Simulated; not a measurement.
# Polarity and tunnelling in Zn/BeO/Ru

Both polarities of the barrier in Zn/BeO/Ru, relaxed and compared. The lower electrode is Zn hcp(0001), the upper one Ru hcp(0001); the barrier is BeO wurtzite(0001) (whole bilayers). In the first transport cell, after relaxation, the nearest pair of electrode and barrier is Zn–O at 2.13 Å, along the normal, at the lower face and Ru–Be at 2.68 Å, along the normal, at the upper one. All share a net of side 2.66 Å, which strains the lower electrode by +0.0 %, the upper one by -2.2 % and the barrier by -1.8 %, against typed lattice constants near PBE's. The first steps treat the bulk electrodes alone.

Method: PBE DFT, plane waves, PAW files, in the first sound run; inputs show where later runs differ.

## 1. The starting structure

Symmetry: P6_3/mmc, No. 194, hexagonal system. Conventional cell: a = 2.660 Å, b = 2.660 Å, c = 4.950 Å, α = 90.00°, β = 90.00°, γ = 120.00°. Nearest to Zn lie 12 Zn at 2.66 to 2.91 Å.

## 2. Layer spacing of the electrode, electrode Zn hcp(0001), k-mesh 18×18×6

The electrode is held to the junction's net and relaxed along the normal; its spacing is used for the ideal lead layers.

input.yaml

```yaml
crystal:
  lattice:
    - [2.66, 0.0, 0.0]
    - [-1.33, 2.3036275741, 0.0]
    - [0.0, 0.0, 4.95]
  atoms:
    - { symbol: Zn, position: [0.0, 0.0, 0.0] }
    - { symbol: Zn, position: [0.3333333333, 0.6666666667, 0.5] }
kpoints:
  mp_grid: { grid: [18, 18, 6] }
scf:
  occupations: { method: fermi_dirac, width: 0.1 }
  max_iter: 150
hamiltonian:
  xc: pbe
relax:
  f_tol: 0.01
  max_steps: 40
  cell: { fix: [a, b, angles] }
```

Started as:

```bash
$ dft run input.yaml --threads 4 --pin off --max-ram 12288MiB --backend cpu --events-out ev --progress --plain --runs-dir out
```

Numbers of over 12 decimals in the logs are rounded to 6 here.

The log of the run:

```text
Engine: dft, aarch64-unknown-linux-gnu
Pseudopotentials: kind: paw
Pseudopotential: Zn, paw, valence charge 12, recommended cutoff 420 eV (normal), Zn.paw
Functional definition: PBE
  parameter kappa = 0.804
  parameter beta = 0.066725
  exchange = pbe_x(kappa = kappa, mu = beta*pi^2/3)
  correlation = pbe_c(beta = beta)
Crystal: 2 atoms, lattice volume = 30.332 Å³
Basis set: ecut = 420 eV, 611 PW (Γ), exchange–correlation on 36×36×72 points (8 copies of the dense FFT grid, shifted against one another)
Bands: 16, of which v1, the nominal top of the filled ones, is band 12 counted from 1 (11 counted from 0)
Symmetry: 24 space group operations
Space group: P63/mmc (ITA 194), of the structure as read, at distance tolerance 3.1e-5 Å
k-points: 148 of 1944
Non-local potential: Zn, projectors of the file, l = 0: 2, l = 1: 2, l = 2: 3, l = 3: 1
PAW form: soft (Blöchl's): semilocal exchange-correlation on the pseudo side does not see the compensation charge
PAW one-centre angular grid: Zn, 590 points (default); XC on 64 Gauss nodes
Initial density: superposition of atomic densities (neutral atoms: chi_scale 0, normalization atom), corrected by the library's trained network
Initial wavefunctions: pseudopotential atomic-orbital guess
Functional: x = pbe(κ = 0.804, μ = 0.219515), c = pbe(β = 0.066725)
SCF iter   1: F=—  HF=-6638.063219 eV  |F-HF|=—  |Δ(HF+E_count)|=         —  Δρ=1.18e-3  dr2=2.74e-4  ethr=1.77e-3  ⟨swp⟩=5.0  Hψ=11716  notcnv=0
preconditioner: auto → none  [metal: Δε(μ)=0.087 eV  Ē_g=13.110 eV  σ=0.100 eV  W_gap=0.21  n_scr=4 (ndim 8)  ℏωp=33.0 eV  f_vac=0.000  D(μ)=0.47/eV (n_scr^D=2)  sad-step TF]
SCF iter   2: F=—  HF=-6638.063379 eV  |F-HF|=—  |Δ(HF+E_count)|=   1.60e-4  Δρ=7.62e-4  dr2=1.27e-4  ethr=1.14e-6  ⟨swp⟩=2.3  Hψ=5413  notcnv=0
SCF iter   3: F=—  HF=-6638.063384 eV  |F-HF|=—  |Δ(HF+E_count)|=   5.47e-6  Δρ=4.53e-4  dr2=3.41e-5  ethr=5.31e-7  ⟨swp⟩=2.0  Hψ=4147  notcnv=0
SCF iter   4: F=—  HF=-6638.063378 eV  |F-HF|=—  |Δ(HF+E_count)|=   5.67e-6  Δρ=1.38e-4  dr2=3.40e-6  ethr=1.42e-7  ⟨swp⟩=2.1  Hψ=4062  notcnv=0
iter 5 did not close the SCF: its close was put off for the readings that it lacked (scf_convergence_deferred on its scf_iter line)
SCF iter   5: F=-6638.063377 eV  HF=-6638.063377 eV  |F-HF|=8.59e-9  |Δ(HF+E_count)|=   1.10e-6  Δρ=1.42e-5  dr2=2.23e-8  ethr=1.41e-8  ⟨swp⟩=2.0  Hψ=3896  notcnv=0
SCF iter   6: F=-6638.063377 eV  HF=-6638.063377 eV  |F-HF|=4.03e-8  |Δ(HF+E_count)|=   2.70e-8  Δρ=1.49e-5  dr2=3.59e-8  ethr=9.30e-11  ⟨swp⟩=2.7  Hψ=9511  notcnv=0
SCF 1 converged in 6 iterations: F = -6638.063377 eV  dr2 = 3.59e-8
  greatest PAW one-centre occupation: 0.981 electrons in one spin orbital (limit 2), on the Zn atom at site 1 (counted from 0), in its partial waves of l = 2
relax step   1: F+E_penalty+E_count = -6638.06337735 eV  Δ(F+E_penalty+E_count) = +0.000e0 eV  max|allowed force component| = 2.868e-16 eV/Å  Δτ_max = 0.0000 Å  P = -0.062 GPa  Ω = 30.332 Å³  fix = [a, b, alpha, beta, gamma]  reactions: a -0.860, b -0.860 GPa  (6 SCF iters, dr2 threshold 1.00e-7 eV, accepted)
Crystal: 2 atoms, lattice volume = 30.648 Å³
Basis set: ecut = 420 eV, 623 PW (Γ), exchange–correlation on 36×36×72 points (8 copies of the dense FFT grid, shifted against one another)
Initial density: handed on by an earlier stage of this run
Initial wavefunctions: those handed on with the density
iter 1 solved again at ethr=8.99e-7 eV; its pass at ethr=3.10e-3 eV (dr2=2.16e-4 eV) is discarded
SCF iter   1: F=—  HF=-6638.065606 eV  |F-HF|=—  |Δ(HF+E_count)|=         —  Δρ=8.61e-4  dr2=1.99e-4  ethr=8.99e-7  ⟨swp⟩=2.2  Hψ=16079  notcnv=0
preconditioner: auto → none  [metal: Δε(μ)=0.045 eV  Ē_g=13.064 eV  σ=0.100 eV  W_gap=0.11  n_scr=4 (ndim 8)  ℏωp=32.9 eV  f_vac=0.000  D(μ)=0.47/eV (n_scr^D=2)]
SCF iter   2: F=—  HF=-6638.065560 eV  |F-HF|=—  |Δ(HF+E_count)|=   4.59e-5  Δρ=4.34e-4  dr2=2.72e-5  ethr=8.27e-7  ⟨swp⟩=2.0  Hψ=3925  notcnv=0
SCF iter   3: F=—  HF=-6638.065544 eV  |F-HF|=—  |Δ(HF+E_count)|=   1.64e-5  Δρ=1.50e-4  dr2=7.32e-6  ethr=1.13e-7  ⟨swp⟩=2.0  Hψ=4044  notcnv=0
SCF iter   4: F=—  HF=-6638.065542 eV  |F-HF|=—  |Δ(HF+E_count)|=   1.51e-6  Δρ=3.58e-5  dr2=3.27e-7  ethr=3.05e-8  ⟨swp⟩=2.1  Hψ=4092  notcnv=0
SCF iter   5: F=-6638.065542 eV  HF=-6638.065542 eV  |F-HF|=1.36e-9  |Δ(HF+E_count)|=   4.99e-8  Δρ=4.64e-6  dr2=5.92e-9  ethr=8.33e-10  ⟨swp⟩=4.2  Hψ=8401  notcnv=0
SCF 2 converged in 5 iterations: F = -6638.065542 eV  dr2 = 5.92e-9
relax step   2: F+E_penalty+E_count = -6638.06554210 eV  Δ(F+E_penalty+E_count) = -2.165e-3 eV  max|allowed force component| = 2.405e-16 eV/Å  Δτ_max = 0.0000 Å  P = -0.628 GPa  Ω = 30.648 Å³  energy of the carried Pulay correction = -2.288e-4 eV  fix = [a, b, alpha, beta, gamma]  reactions: a -1.387, b -1.387 GPa  (5 SCF iters, dr2 threshold 2.00e-7 eV, accepted)
Crystal: 2 atoms, lattice volume = 31.083 Å³
iter 1 solved again at ethr=1.76e-6 eV; its pass at ethr=3.10e-3 eV (dr2=4.22e-4 eV) is discarded
SCF iter   1: F=—  HF=-6638.066503 eV  |F-HF|=—  |Δ(HF+E_count)|=         —  Δρ=1.15e-3  dr2=3.75e-4  ethr=1.76e-6  ⟨swp⟩=2.2  Hψ=16191  notcnv=0
preconditioner: auto → none  [metal: Δε(μ)=0.020 eV  Ē_g=12.993 eV  σ=0.100 eV  W_gap=0.05  n_scr=4 (ndim 8)  ℏωp=32.6 eV  f_vac=0.000  D(μ)=0.46/eV (n_scr^D=2)]
SCF iter   2: F=—  HF=-6638.066419 eV  |F-HF|=—  |Δ(HF+E_count)|=   8.38e-5  Δρ=5.95e-4  dr2=5.21e-5  ethr=1.56e-6  ⟨swp⟩=2.0  Hψ=3927  notcnv=0
SCF iter   3: F=—  HF=-6638.066387 eV  |F-HF|=—  |Δ(HF+E_count)|=   3.18e-5  Δρ=2.01e-4  dr2=1.40e-5  ethr=2.17e-7  ⟨swp⟩=2.0  Hψ=4042  notcnv=0
SCF iter   4: F=—  HF=-6638.066384 eV  |F-HF|=—  |Δ(HF+E_count)|=   2.97e-6  Δρ=5.03e-5  dr2=7.17e-7  ethr=5.83e-8  ⟨swp⟩=2.1  Hψ=4086  notcnv=0
SCF iter   5: F=-6638.066384 eV  HF=-6638.066384 eV  |F-HF|=2.29e-9  |Δ(HF+E_count)|=   6.38e-8  Δρ=6.97e-6  dr2=1.40e-8  ethr=8.33e-10  ⟨swp⟩=4.4  Hψ=8551  notcnv=0
SCF 3 converged in 5 iterations: F = -6638.066384 eV  dr2 = 1.40e-8
  greatest PAW one-centre occupation: 0.982 electrons in one spin orbital (limit 2), on the Zn atom at site 1 (counted from 0), in its partial waves of l = 2
relax step   3: F+E_penalty+E_count = -6638.06638408 eV  Δ(F+E_penalty+E_count) = -8.420e-4 eV  max|allowed force component| = 1.388e-17 eV/Å  Δτ_max = 0.0000 Å  P = -1.315 GPa  Ω = 31.083 Å³  energy of the carried Pulay correction = -5.406e-4 eV  fix = [a, b, alpha, beta, gamma]  reactions: a -1.949, b -1.949 GPa  (5 SCF iters, dr2 threshold 2.00e-7 eV, accepted)
Initial wavefunctions: pseudopotential atomic-orbital guess (no wavefunctions were taken with the density)
iter 1 solved again at ethr=1.67e-7 eV; its pass at ethr=3.10e-3 eV (dr2=4.02e-5 eV) is discarded
SCF iter   1: F=—  HF=-6638.066775 eV  |F-HF|=—  |Δ(HF+E_count)|=         —  Δρ=3.47e-4  dr2=9.50e-7  ethr=1.67e-7  ⟨swp⟩=3.1  Hψ=18635  notcnv=0
preconditioner: auto → none  [metal: Δε(μ)=0.021 eV  Ē_g=12.977 eV  σ=0.100 eV  W_gap=0.05  n_scr=4 (ndim 8)  ℏωp=32.6 eV  f_vac=0.000  D(μ)=0.46/eV (n_scr^D=2)]
SCF iter   2: F=—  HF=-6638.066890 eV  |F-HF|=—  |Δ(HF+E_count)|=   1.15e-4  Δρ=1.82e-4  dr2=7.25e-7  ethr=3.96e-9  ⟨swp⟩=2.0  Hψ=3990  notcnv=0
SCF iter   3: F=—  HF=-6638.066923 eV  |F-HF|=—  |Δ(HF+E_count)|=   3.35e-5  Δρ=6.35e-5  dr2=1.59e-7  ethr=3.02e-9  ⟨swp⟩=2.0  Hψ=4004  notcnv=0
SCF iter   4: F=—  HF=-6638.066927 eV  |F-HF|=—  |Δ(HF+E_count)|=   3.91e-6  Δρ=9.97e-6  dr2=1.11e-9  ethr=6.62e-10  ⟨swp⟩=2.0  Hψ=4011  notcnv=0
SCF iter   5: F=-6638.066927 eV  HF=-6638.066927 eV  |F-HF|=1.82e-12  |Δ(HF+E_count)|=   1.22e-7  Δρ=2.29e-7  dr2=9.76e-12  ethr=1.00e-12  ⟨swp⟩=5.0  Hψ=13447  notcnv=0
SCF 4 converged in 5 iterations: F = -6638.066927 eV  dr2 = 9.76e-12
relax step   4: F+E_penalty+E_count = -6638.06692746 eV  Δ(F+E_penalty+E_count) = -5.434e-4 eV  max|allowed force component| = 4.626e-17 eV/Å  Δτ_max = 0.0000 Å  P = -1.313 GPa  Ω = 31.083 Å³  fix = [a, b, alpha, beta, gamma]  reactions: a -1.948, b -1.948 GPa  stress off target by 4.26e-2 GPa on what of the cell is left free  SCF on the basis re-selected at this cell (its energy is not comparable with the rows above)  (5 SCF iters)
basis re-selected at this cell: Δ(F+E_penalty+E_count) = -5.434e-4 eV, ΔP = +0.002 GPa vs the last step (what re-selecting the basis moved, of the pressure what is left beyond the Pulay correction that the steps carried, after the strain that the cell walked since its last selection, with what the two solves' SCF thresholds leave and, on support functions, any second-order correction that the steps lacked; it is no m [...]
SCF converged after 5 iterations
Free energy (F): -6638.066927 eV
Harris-Foulkes:  -6638.066927 eV  (|F-HF|=1.82e-12)
Internal energy: -6638.052137 eV  (E = F + TS)
E sigma→0 (E₀):  -6638.059532 eV
Entropy (-TS):   -0.014790 eV (-7.395 meV/atom)
Fermi energy:    10.695131 eV
--- Per-component energies (eV) ---
  E_band       = 90.718664
  E_kinetic    = 261.613336
  E_local      = -3107.720650  (includes V_loc(G=0)·N_el)
  E_nonlocal   = 1221.099518
  E_hartree    = 1302.134606
  E_xc         = -275.204950
  E_vxc        = -104.929515  (∫ρ·V_xc dr)
  E_paw        = -3649.664258  (= ΣΔE_a)
  E_vpaw       = -783.612742  (= ΣTr[D̂ρ^β])
  E_aug_tail   = -0.000691  (compensation charges beyond the density's cutoff)
  E_ewald      = -2390.309048
  E_smearing   = -0.014790  (= −TS)
  E_closure    = -0.000000  (closes the sum)
  Σ components = -6638.066927   (vs F -6638.066927, Δ=0.00e0)
--- Forces (eV/Å), atoms counted from 1 ---
  atom   1  Zn    -0.00000000    -0.00000000     0.00000000
  atom   2  Zn    -0.00000000     0.00000000     0.00000000
  max |Σ_I F_I| component: 3.70e-17 eV/Å
--- Stress (GPa, compression-positive) ---
       -1.948164      -0.000000       0.000000
        0.000000      -1.948164       0.000000
        0.000000       0.000000      -0.042605
  P = ⅓ Tr σ = -1.3130 GPa (-13.130 kbar)
--- Relaxed structure (3 steps of the walk, 3 accepted, 1 SCFs on fresh bases) ---
  F+E_penalty+E_count = -6638.06692746 eV   max|allowed force component| = 4.626e-17 eV/Å   (the final SCF, on the basis selected at the relaxed cell)
  cell:  # Å, volume = 31.0830 Å³
    - [2.660000, 0, 0.0]
    - [-1.330000, 2.303628, 0.0]
    - [0.0, 0.0, 5.072581]
  atoms:
    - { symbol: Zn, position: [9.251858539620039e-18, -5.088522196306338e-17, 0.0] }
    - { symbol: Zn, position: [0.333333, 0.666667, 0.5] }
```

Wall time 3.8 s (4 threads of Arm Neoverse V1, shared host); peak memory 0.41 GiB; 14 s of CPU time.

Relaxation path:

| step | energy less that of the first step (eV) | largest force component (eV/Å) | pressure (GPa) | volume (Å³) |
| --- | --- | --- | --- | --- |
| 1 | 0.0000 | 0.0000 | -0.06 | 30.33 |
| 2 | -0.0022 | 0.0000 | -0.63 | 30.65 |
| 3 | -0.0030 | 0.0000 | -1.32 | 31.08 |
| 4* | -0.0035 | 0.0000 | -1.31 | 31.08 |

Relaxation steps marked * repeat the geometry before them on a plane-wave basis chosen anew for their cell, so energy and pressure can jump there.

Forces are held to the 24 operations that the run works with; a distortion that breaks them can't arise in this run.

```
conventional cell, symmetrised  before  after  change
                         a (Å)   2.660  2.660  +0.0 %
                         b (Å)   2.660  2.660  +0.0 %
                         c (Å)   4.950  5.073  +2.5 %
              volume (Å³/atom)   15.17  15.54  +2.5 %
```

Final coordinates:

```
Zn
1.0
     2.66000    0.00000    0.00000
    -1.33000    2.30363    0.00000
     0.00000    0.00000    5.07258
Zn
2
Direct
  0.00000 0.00000 0.00000
  0.33333 0.66667 0.50000
```

This step gave:

```yaml
free_energy: -6638.0669 eV
fermi_energy: 10.70 eV
pressure: -1.313 GPa
```

## 3. The strained electrode, electrode Ru hcp(0001), k-mesh 18×18×7

System of this step: Ru. It takes space group P6_3/mmc (No. 194, hexagonal). The conventional cell has a = 2.660 Å, b = 2.660 Å, c = 4.356 Å, α = 90.00°, β = 90.00°, γ = 120.00°. Nearest to Ru lie 12 Ru at 2.66 to 2.67 Å.

The electrode is held to the junction's net and relaxed along the normal; its spacing is used for the ideal lead layers.

input.yaml, the sections that differ from step 2:

```yaml
crystal:
  lattice:
    - [2.66, 0.0, 0.0]
    - [-1.33, 2.3036275741, 0.0]
    - [0.0, 0.0, 4.3562426471]
  atoms:
    - { symbol: Ru, position: [0.0, 0.0, 0.0] }
    - { symbol: Ru, position: [0.3333333333, 0.6666666667, 0.5] }
kpoints:
  mp_grid: { grid: [18, 18, 7] }
# scf, hamiltonian, relax: as in step 2
```

The log of the run:

```text
[...]
Crystal: 2 atoms, lattice volume = 26.694 Å³
Basis set: ecut = 420 eV, 549 PW (Γ), exchange–correlation on 36×36×60 points (8 copies of the dense FFT grid, shifted against one another)
Bands: 20, of which v1, the nominal top of the filled ones, is band 16 counted from 1 (15 counted from 0)
Symmetry: 24 space group operations
[...]
k-points: 148 of 2268
[...]
SCF iter   1: F=—  HF=-11757.339193 eV  |F-HF|=—  |Δ(HF+E_count)|=         —  Δρ=6.63e-3  dr2=2.23e-3  ethr=1.77e-3  ⟨swp⟩=5.0  Hψ=11441  notcnv=0
[...]
SCF iter   6: F=-11757.342461 eV  HF=-11757.342461 eV  |F-HF|=1.27e-9  |Δ(HF+E_count)|=   2.34e-8  Δρ=2.97e-6  dr2=1.91e-9  ethr=2.64e-10  ⟨swp⟩=2.0  Hψ=10998  notcnv=0
SCF 1 converged in 6 iterations: F = -11757.342461 eV  dr2 = 1.91e-9
[...]
relax step   1: F+E_penalty+E_count = -11757.34246114 eV  Δ(F+E_penalty+E_count) = +0.000e0 eV  max|allowed force component| = 3.469e-17 eV/Å  Δτ_max = 0.0000 Å  P = +10.585 GPa  Ω = 26.694 Å³  fix = [a, b, alpha, beta, gamma]  reactions: a +16.358, b +16.358 GPa  (6 SCF iters, dr2 threshold 1.00e-7 eV, accepted)
Crystal: 2 atoms, lattice volume = 26.624 Å³
[...]
SCF iter   6: F=-11757.342538 eV  HF=-11757.342538 eV  |F-HF|=1.82e-12  |Δ(HF+E_count)|=    0.00e0  Δρ=8.79e-8  dr2=3.90e-13  ethr=1.00e-12  ⟨swp⟩=1.1  Hψ=6523  notcnv=0
SCF 2 converged in 6 iterations: F = -11757.342538 eV  dr2 = 3.90e-13
relax step   2: F+E_penalty+E_count = -11757.34253775 eV  Δ(F+E_penalty+E_count) = -7.661e-5 eV  max|allowed force component| = 1.550e-16 eV/Å  Δτ_max = 0.0000 Å  P = +11.498 GPa  Ω = 26.624 Å³  energy of the carried Pulay correction = +3.407e-5 eV  fix = [a, b, alpha, beta, gamma]  reactions: a +16.862, b +16.862 GPa  (6 SCF iters, dr2 threshold 2.00e-7 eV, accepted)
Crystal: 2 atoms, lattice volume = 26.655 Å³
[...]
SCF iter   6: F=-11757.342597 eV  HF=-11757.342597 eV  |F-HF|=1.82e-12  |Δ(HF+E_count)|=  1.82e-12  Δρ=4.14e-8  dr2=7.93e-14  ethr=1.00e-12  ⟨swp⟩=1.0  Hψ=6512  notcnv=0
SCF 3 converged in 6 iterations: F = -11757.342597 eV  dr2 = 7.93e-14
relax step   3: F+E_penalty+E_count = -11757.34259660 eV  Δ(F+E_penalty+E_count) = -5.885e-5 eV  max|allowed force component| = 1.480e-16 eV/Å  Δτ_max = 0.0000 Å  P = +11.089 GPa  Ω = 26.655 Å³  energy of the carried Pulay correction = +1.889e-5 eV  fix = [a, b, alpha, beta, gamma]  reactions: a +16.636, b +16.636 GPa  (6 SCF iters, dr2 threshold 2.00e-7 eV, accepted)
[...]
SCF iter   8: F=-11757.342579 eV  HF=-11757.342579 eV  |F-HF|=0.00e0  |Δ(HF+E_count)|=  3.64e-12  Δρ=4.23e-10  dr2=2.11e-17  ethr=1.00e-12  ⟨swp⟩=2.0  Hψ=8423  notcnv=0
SCF 4 converged in 8 iterations: F = -11757.342579 eV  dr2 = 2.11e-17
relax step   4: F+E_penalty+E_count = -11757.34257943 eV  Δ(F+E_penalty+E_count) = +1.716e-5 eV  max|allowed force component| = 1.503e-16 eV/Å  Δτ_max = 0.0000 Å  P = +11.090 GPa  Ω = 26.655 Å³  fix = [a, b, alpha, beta, gamma]  reactions: a +16.637, b +16.637 GPa  stress off target by 2.95e-3 GPa on what of the cell is left free  SCF on the basis re-selected at this cell (its energy is not comparable with the rows above)  (8 SCF iters)
basis re-selected at this cell: Δ(F+E_penalty+E_count) = +1.716e-5 eV, ΔP = +0.001 GPa vs the last step (what re-selecting the basis moved, of the pressure what is left beyond the Pulay correction that the steps carried, after the strain that the cell walked since its last selection, with what the two solves' SCF thresholds leave and, on support functions, any second-order correction that the steps lacked; it is no m [...]
SCF converged after 8 iterations
Free energy (F): -11757.342579 eV
[...]
Internal energy: -11757.290377 eV  (E = F + TS)
E sigma→0 (E₀):  -11757.316478 eV
Entropy (-TS):   -0.052203 eV (-26.101 meV/atom)
Fermi energy:    24.069916 eV
[...]
--- Stress (GPa, compression-positive) ---
       16.637112      -0.000000      -0.000000
       -0.000000      16.637112      -0.000000
       -0.000000      -0.000000      -0.002950
  P = ⅓ Tr σ = 11.0904 GPa (110.904 kbar)
--- Band table (eV; the first three rows and the last of 148) ---
  k-point 0: bands = [... 12 lower, 21.4212, 22.0469, 22.0469, 22.8946, 22.8946, 24.9998, 25.2925, 25.2925]
  k-point 1: bands = [... 12 lower, 21.3389, 21.9392, 21.9392, 23.1414, 23.1414, 24.3065, 25.2821, 25.2821]
  k-point 2: bands = [... 12 lower, 21.2386, 21.6874, 21.6874, 22.8540, 23.7008, 23.7008, 25.1754, 25.1754]
  k-point 147: bands = [... 12 lower, 21.2687, 21.2687, 22.6699, 23.0197, 25.3727, 25.3727, 32.7300, 32.7300]
--- Relaxed structure (3 steps of the walk, 3 accepted, 1 SCFs on fresh bases) ---
[...]
cell:  # Å, volume = 26.6549 Å³
    - [2.660000, 0, 0]
    - [-1.330000, 2.303628, 0]
    - [0, 0, 4.349936]
  atoms:
    - { symbol: Ru, position: [9.25185853962003e-18, -5.08852219630634e-17, 0] }
    - { symbol: Ru, position: [0.333333, 0.666667, 0.5] }
```

It took 4.1 s on 4 threads; peak memory 0.41 GiB.

Relaxation path:

```
step  energy less that of the first step (eV)  largest force component (eV/Å)  pressure (GPa)  volume (Å³)
   1                                   0.0000                          0.0000           10.59        26.69
   2                                  -0.0001                          0.0000           11.50        26.62
   3                                  -0.0001                          0.0000           11.09        26.65
  4*                                  -0.0001                          0.0000           11.09        26.65
```

Relaxation steps marked * repeat the geometry before them on a plane-wave basis chosen anew for their cell, so energy and pressure can jump there.

Forces are held to the 24 operations that the run works with; a distortion that breaks them can't arise in this run.

| conventional cell, symmetrised | before | after | change |
| --- | --- | --- | --- |
| a (Å) | 2.660 | 2.660 | +0.0 % |
| b (Å) | 2.660 | 2.660 | +0.0 % |
| c (Å) | 4.356 | 4.350 | -0.1 % |
| volume (Å³/atom) | 13.35 | 13.33 | -0.1 % |

The relaxed structure:

```xyz
2
Lattice="2.6600 0.0000 0.0000 -1.3300 2.3036 0.0000 0.0000 0.0000 4.3499" Properties=species:S:1:pos:R:3 pbc="T T T"
Ru    0.0000    0.0000    0.0000
Ru    0.0000    1.5358    2.1750
```

Numbers from this step:

| Item | Value |
| --- | --- |
| free energy | -11757.3426 eV |
| Fermi energy | 24.07 eV |
| pressure | 11.09 GPa |

(Continued in part 2 of 6.)

[Logs are printed without paths, hosts, clocks, repeated set-up lines and the standing remarks that a program may print on its own settings, such as how far it seeks lower states.]

[Hosts, paths, dates, database ids (printed as entryN), source tags and the programs' standing remarks are cut or masked in the printed files.]
